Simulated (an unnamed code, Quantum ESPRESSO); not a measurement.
# Charging In2STe, 1 layer, part 3 of 6

Wanted: the capacitance of In2STe, 1 layer by the effective screening medium.

Quantum ESPRESSO 7.5; plane-wave DFT, PBEsol, GBRV ultrasoft pseudopotentials; geometry by the unnamed code with PAW datasets.

So far. Step 3 (Self-consistent run: charge -0.0449 e): Gauss's law asks for a slope of 180.95 q/A = -0.541 eV/Å in the gap; the run gives -0.539. Step 4 (Self-consistent run: charge -0.0225 e): The electrode's potential over the Fermi level goes from 2.623 to 3.779 eV, the far face's from 4.261 to 4.358 eV.

**5. Ground state**

File q2.in:

```
&control
  prefix = 'q2'
  outdir = './out'
  pseudo_dir = './pseudo'
  calculation = 'scf'
  tprnfor = .true.
/
&system
  ibrav = 0
  nat = 4
  ntyp = 3
  ecutwfc = 40
  ecutrho = 200
  occupations = 'smearing'
  smearing = 'fd'
  degauss = 0.004
  assume_isolated = 'esm'
  esm_bc = 'bc3'
  tot_charge = 0.0
/
&electrons
  conv_thr = 1e-08
  mixing_beta = 0.4
  electron_maxstep = 120
  mixing_mode = 'local-TF'
  startingpot = 'file'
/
ATOMIC_SPECIES
  Te  127.6000  te_pbesol_v1.uspp.F.UPF
  In  114.8180  in_pbesol_v1.4.uspp.F.UPF
  S   32.0600  s_pbesol_v1.4.uspp.F.UPF
CELL_PARAMETERS angstrom
  4.16522127325227 0.00000000000000 -0.00000000000000
  -2.08261063662614 3.60718743501983 0.00000000000000
  -0.00000000000000 0.00000000000000 21.03824446340000
ATOMIC_POSITIONS crystal
  Te  0.333333333333 0.666666666667 0.015405052254
  In  -0.000000000000 -0.000000000000 0.086487447487
  In  -0.000000000000 -0.000000000000 0.220768701511
  S   0.333333333333 0.666666666667 0.269789846515
K_POINTS automatic
  18 18 1 0 0 0
```

Started as:

```
cp -r out/q1.save out/q2.save
OMP_NUM_THREADS=1 mpirun -n 4 pw.x -nk 4 -in q2.in > q2.out
```

Output:

```text
[banner, memory and clock lines left out]
Program PWSCF v.7.5 starts
[...]
Message from routine setup:
[...]
number of electrons       =        38.00
     number of Kohn-Sham states=           23
     kinetic-energy cutoff     =      40.0000  Ry
     charge density cutoff     =     200.0000  Ry
[...]
number of k points=    37  Fermi-Dirac smearing, width (Ry)=  0.0040
[...]
Dense  grid:   101873 G-vectors     FFT dimensions: (  36,  36, 180)
[...]
The initial density is read from file :
[...]
negative rho (up, down):  1.265E-04 0.000E+00
     Starting wfcs are   26 randomized atomic wfcs
[...]
negative rho (up, down):  1.700E-04 0.000E+00
[...]
estimated scf accuracy    <       0.02106611 Ry
[...]
negative rho (up, down):  7.681E-04 0.000E+00
[...]
estimated scf accuracy    <       0.01338140 Ry
[...]
negative rho (up, down):  3.036E-04 0.000E+00
[...]
estimated scf accuracy    <       0.00125813 Ry
[...]
negative rho (up, down):  1.120E-04 0.000E+00
[...]
estimated scf accuracy    <       0.00091484 Ry
[...]
negative rho (up, down):  3.270E-07 0.000E+00
[...]
estimated scf accuracy    <       0.00035629 Ry
[...]
negative rho (up, down):  1.671E-07 0.000E+00
[...]
estimated scf accuracy    <       0.00008609 Ry
[...]
negative rho (up, down):  3.721E-07 0.000E+00
[...]
estimated scf accuracy    <       0.00009600 Ry
[...]
negative rho (up, down):  1.648E-05 0.000E+00
[...]
estimated scf accuracy    <       0.00002496 Ry
[...]
negative rho (up, down):  3.712E-06 0.000E+00
[...]
estimated scf accuracy    <       0.00001715 Ry
[...]
negative rho (up, down):  9.192E-06 0.000E+00
[...]
estimated scf accuracy    <       0.00001785 Ry
[...]
negative rho (up, down):  9.606E-06 0.000E+00
[...]
estimated scf accuracy    <       0.00000528 Ry
[...]
negative rho (up, down):  4.509E-06 0.000E+00
[...]
estimated scf accuracy    <       0.00000245 Ry
[...]
negative rho (up, down):  2.605E-05 0.000E+00
[...]
estimated scf accuracy    <       0.00000309 Ry
[...]
negative rho (up, down):  9.238E-05 0.000E+00
[...]
estimated scf accuracy    <       0.00000138 Ry
[...]
negative rho (up, down):  1.030E-04 0.000E+00
[...]
estimated scf accuracy    <       0.00000039 Ry
[...]
negative rho (up, down):  9.600E-05 0.000E+00
[...]
estimated scf accuracy    <       0.00000009 Ry
[...]
negative rho (up, down):  1.309E-04 0.000E+00
[...]
estimated scf accuracy    <       0.00000006 Ry
[...]
negative rho (up, down):  1.421E-04 0.000E+00
[...]
estimated scf accuracy    <       0.00000015 Ry
[...]
negative rho (up, down):  1.391E-04 0.000E+00
[...]
estimated scf accuracy    <       0.00000011 Ry
[...]
negative rho (up, down):  1.392E-04 0.000E+00
[...]
estimated scf accuracy    <       0.00000002 Ry
[...]
negative rho (up, down):  1.327E-04 0.000E+00
[...]
the Fermi energy is    -5.3370 ev
!    total energy              =    -316.91244165 Ry
     estimated scf accuracy    <          1.3E-09 Ry
     smearing contrib. (-TS)   =      -0.00000061 Ry
     internal energy E=F+TS    =    -316.91244104 Ry
[...]
one-electron contribution =   -8072.09963415 Ry
     hartree contribution      =    4043.93863601 Ry
     xc contribution           =     -97.36887380 Ry
     ewald contribution        =    3808.61743089 Ry
     convergence has been achieved in  21 iterations
     negative rho (up, down):  1.327E-04 0.000E+00
[...]
Total force =     0.013303     Total SCF correction =     0.000090
[...]
```

Numbers from this step:

| Item | Value |
| --- | --- |
| Fermi energy | -5.337 eV |
| vacuum line at the lower end of the cell, over the Fermi level | 4.839 eV |
| slope of the potential above | 4.31e-4 eV/Å |
| vacuum line at the upper end of the cell, over the Fermi level | 5.337 eV |

The run needed 21 iterations to bring the estimated error under 1e-08 Ry.

The electrode's potential over the Fermi level goes from 3.779 to 5.337 eV, the far face's from 4.358 to 4.839 eV. The neutral sheet has a gap, in which the smearing places the Fermi level.

**6. Ground state: charge 0.0225 e**

q3.in, as its differences from the input of step 5:

```diff
@@ -1,3 +1,3 @@
 &control
-  prefix = 'q2'
+  prefix = 'q3'
   outdir = './out'
@@ -18,3 +18,3 @@
   esm_bc = 'bc3'
-  tot_charge = 0.0
+  tot_charge = 0.0225
 /
```

Started as:

```
cp -r out/q2.save out/q3.save
OMP_NUM_THREADS=1 mpirun -n 4 pw.x -nk 4 -in q3.in > q3.out
```

Output:

```text
[banner, memory and clock lines left out]
Program PWSCF v.7.5 starts
[...]
Message from routine setup:
[...]
number of electrons       =        37.98
     number of Kohn-Sham states=           23
     kinetic-energy cutoff     =      40.0000  Ry
     charge density cutoff     =     200.0000  Ry
[...]
number of k points=    37  Fermi-Dirac smearing, width (Ry)=  0.0040
[...]
Dense  grid:   101873 G-vectors     FFT dimensions: (  36,  36, 180)
[...]
The initial density is read from file :
[...]
negative rho (up, down):  1.327E-04 0.000E+00
     Starting wfcs are   26 randomized atomic wfcs
[...]
negative rho (up, down):  1.708E-04 0.000E+00
[...]
estimated scf accuracy    <       0.02091172 Ry
[...]
negative rho (up, down):  7.392E-04 0.000E+00
[...]
estimated scf accuracy    <       0.01278461 Ry
[...]
negative rho (up, down):  3.828E-04 0.000E+00
[...]
estimated scf accuracy    <       0.00105369 Ry
[...]
negative rho (up, down):  1.559E-04 0.000E+00
[...]
estimated scf accuracy    <       0.00039812 Ry
[...]
negative rho (up, down):  4.017E-05 0.000E+00
[...]
estimated scf accuracy    <       0.00020636 Ry
[...]
negative rho (up, down):  2.007E-07 0.000E+00
[...]
estimated scf accuracy    <       0.00013750 Ry
[...]
negative rho (up, down):  2.097E-07 0.000E+00
[...]
estimated scf accuracy    <       0.00002789 Ry
[...]
negative rho (up, down):  5.571E-07 0.000E+00
[...]
estimated scf accuracy    <       0.00005445 Ry
[...]
negative rho (up, down):  2.611E-05 0.000E+00
[...]
estimated scf accuracy    <       0.00001340 Ry
[...]
negative rho (up, down):  4.587E-06 0.000E+00
[...]
estimated scf accuracy    <       0.00001179 Ry
[...]
negative rho (up, down):  3.924E-06 0.000E+00
[...]
estimated scf accuracy    <       0.00000448 Ry
[...]
negative rho (up, down):  2.259E-05 0.000E+00
[...]
estimated scf accuracy    <       0.00000216 Ry
[...]
negative rho (up, down):  7.048E-05 0.000E+00
[...]
estimated scf accuracy    <       0.00000325 Ry
[...]
negative rho (up, down):  1.058E-04 0.000E+00
[...]
estimated scf accuracy    <       0.00000051 Ry
[...]
negative rho (up, down):  1.145E-04 0.000E+00
[...]
estimated scf accuracy    <       0.00000028 Ry
[...]
negative rho (up, down):  1.365E-04 0.000E+00
[...]
estimated scf accuracy    <       0.00000009 Ry
[...]
negative rho (up, down):  1.347E-04 0.000E+00
[...]
estimated scf accuracy    <       0.00000001 Ry
[...]
negative rho (up, down):  1.367E-04 0.000E+00
[...]
estimated scf accuracy    <       0.00000001 Ry
[...]
negative rho (up, down):  1.370E-04 0.000E+00
[...]
the Fermi energy is    -6.9303 ev
!    total energy              =    -316.90198712 Ry
     estimated scf accuracy    <          1.5E-09 Ry
     smearing contrib. (-TS)   =      -0.00026738 Ry
     internal energy E=F+TS    =    -316.90171974 Ry
[...]
one-electron contribution =   -8069.03888886 Ry
     hartree contribution      =    4040.87477987 Ry
     xc contribution           =     -97.35504163 Ry
     ewald contribution        =    3808.61743089 Ry
     convergence has been achieved in  19 iterations
     negative rho (up, down):  1.370E-04 0.000E+00
[...]
Total force =     0.012638     Total SCF correction =     0.000155
[...]
```

Numbers from this step:

```
Fermi energy                                                   : -6.930 eV
vacuum line at the lower end of the cell, over the Fermi level : 5.305 eV
slope of the potential above                                   : 0.2711 eV/Å
vacuum line at the upper end of the cell, over the Fermi level : 6.930 eV
```

The electrode's potential over the Fermi level goes from 5.337 to 6.930 eV, the far face's from 4.839 to 5.305 eV. The neutral sheet has a gap, in which the smearing places the Fermi level.

**7. Ground state: charge 0.0449 e**

q4.in, as its differences from the input of step 6:

```diff
@@ -1,3 +1,3 @@
 &control
-  prefix = 'q3'
+  prefix = 'q4'
   outdir = './out'
@@ -18,3 +18,3 @@
   esm_bc = 'bc3'
-  tot_charge = 0.0225
+  tot_charge = 0.0449
 /
```

Started as:

```
cp -r out/q3.save out/q4.save
OMP_NUM_THREADS=1 mpirun -n 4 pw.x -nk 4 -in q4.in > q4.out
```

Output:

```text
[banner, memory and clock lines left out]
Program PWSCF v.7.5 starts
[...]
Message from routine setup:
[...]
number of electrons       =        37.96
     number of Kohn-Sham states=           23
     kinetic-energy cutoff     =      40.0000  Ry
     charge density cutoff     =     200.0000  Ry
[...]
number of k points=    37  Fermi-Dirac smearing, width (Ry)=  0.0040
[...]
Dense  grid:   101873 G-vectors     FFT dimensions: (  36,  36, 180)
[...]
The initial density is read from file :
[...]
negative rho (up, down):  1.369E-04 0.000E+00
     Starting wfcs are   26 randomized atomic wfcs
[...]
negative rho (up, down):  1.660E-04 0.000E+00
[...]
estimated scf accuracy    <       0.02451169 Ry
[...]
negative rho (up, down):  7.202E-04 0.000E+00
[...]
estimated scf accuracy    <       0.01504134 Ry
[...]
negative rho (up, down):  3.957E-04 0.000E+00
[...]
estimated scf accuracy    <       0.00120357 Ry
[...]
negative rho (up, down):  1.437E-04 0.000E+00
[...]
estimated scf accuracy    <       0.00052990 Ry
[...]
negative rho (up, down):  4.084E-05 0.000E+00
[...]
estimated scf accuracy    <       0.00037849 Ry
[...]
negative rho (up, down):  1.805E-07 0.000E+00
[...]
estimated scf accuracy    <       0.00012653 Ry
[...]
negative rho (up, down):  2.289E-07 0.000E+00
[...]
estimated scf accuracy    <       0.00002498 Ry
[...]
negative rho (up, down):  2.075E-06 0.000E+00
[...]
estimated scf accuracy    <       0.00004895 Ry
[...]
negative rho (up, down):  3.340E-05 0.000E+00
[...]
estimated scf accuracy    <       0.00001323 Ry
[...]
negative rho (up, down):  7.877E-06 0.000E+00
[...]
estimated scf accuracy    <       0.00001335 Ry
[...]
negative rho (up, down):  2.811E-05 0.000E+00
[...]
estimated scf accuracy    <       0.00000482 Ry
[...]
negative rho (up, down):  1.525E-05 0.000E+00
[...]
estimated scf accuracy    <       0.00000862 Ry
[...]
negative rho (up, down):  1.016E-05 0.000E+00
[...]
estimated scf accuracy    <       0.00000531 Ry
[...]
negative rho (up, down):  5.061E-05 0.000E+00
[...]
estimated scf accuracy    <       0.00000189 Ry
[...]
negative rho (up, down):  9.628E-05 0.000E+00
[...]
estimated scf accuracy    <       0.00000045 Ry
[...]
negative rho (up, down):  1.013E-04 0.000E+00
[...]
estimated scf accuracy    <       0.00000094 Ry
[...]
negative rho (up, down):  1.256E-04 0.000E+00
[...]
estimated scf accuracy    <       0.00000020 Ry
[...]
negative rho (up, down):  1.294E-04 0.000E+00
[...]
estimated scf accuracy    <       0.00000189 Ry
[...]
negative rho (up, down):  1.334E-04 0.000E+00
[...]
estimated scf accuracy    <       0.00000012 Ry
[...]
negative rho (up, down):  1.391E-04 0.000E+00
[...]
estimated scf accuracy    <       0.00000002 Ry
[...]
negative rho (up, down):  1.378E-04 0.000E+00
[...]
estimated scf accuracy    <       0.00000001 Ry
[...]
negative rho (up, down):  1.387E-04 0.000E+00
[...]
estimated scf accuracy    <       0.00000001 Ry
[...]
negative rho (up, down):  1.410E-04 0.000E+00
[...]
the Fermi energy is    -8.0823 ev
!    total energy              =    -316.88959514 Ry
     estimated scf accuracy    <          2.5E-09 Ry
     smearing contrib. (-TS)   =      -0.00051906 Ry
     internal energy E=F+TS    =    -316.88907608 Ry
[...]
one-electron contribution =   -8066.01100177 Ry
     hartree contribution      =    4037.84585932 Ry
     xc contribution           =     -97.34136452 Ry
     ewald contribution        =    3808.61743089 Ry
     convergence has been achieved in  23 iterations
     negative rho (up, down):  1.410E-04 0.000E+00
[...]
Total force =     0.013681     Total SCF correction =     0.000218
[...]
```

Read from the output:

- Fermi energy: -8.082 eV
- vacuum line at the lower end of the cell, over the Fermi level: 5.347 eV
- slope of the potential above: 0.5405 eV/Å
- vacuum line at the upper end of the cell, over the Fermi level: 8.082 eV

The electrode's potential over the Fermi level goes from 6.930 to 8.082 eV, the far face's from 5.305 to 5.347 eV.

(Continued in part 4 of 6.)

[Logs are printed without paths, hosts, clocks, repeated set-up lines and the standing remarks that a program may print on its own settings, such as how far it seeks lower states.]

[Hosts, paths, dates, database ids (printed as entryN), source tags and the programs' standing remarks are cut or masked in the printed files.]

[Maps of the electrostatic potential energy from the unnamed code leave out the sawtooth potential of an applied field or a dipole correction, so their vacuum need not be flat; planar profiles and work functions include it.]
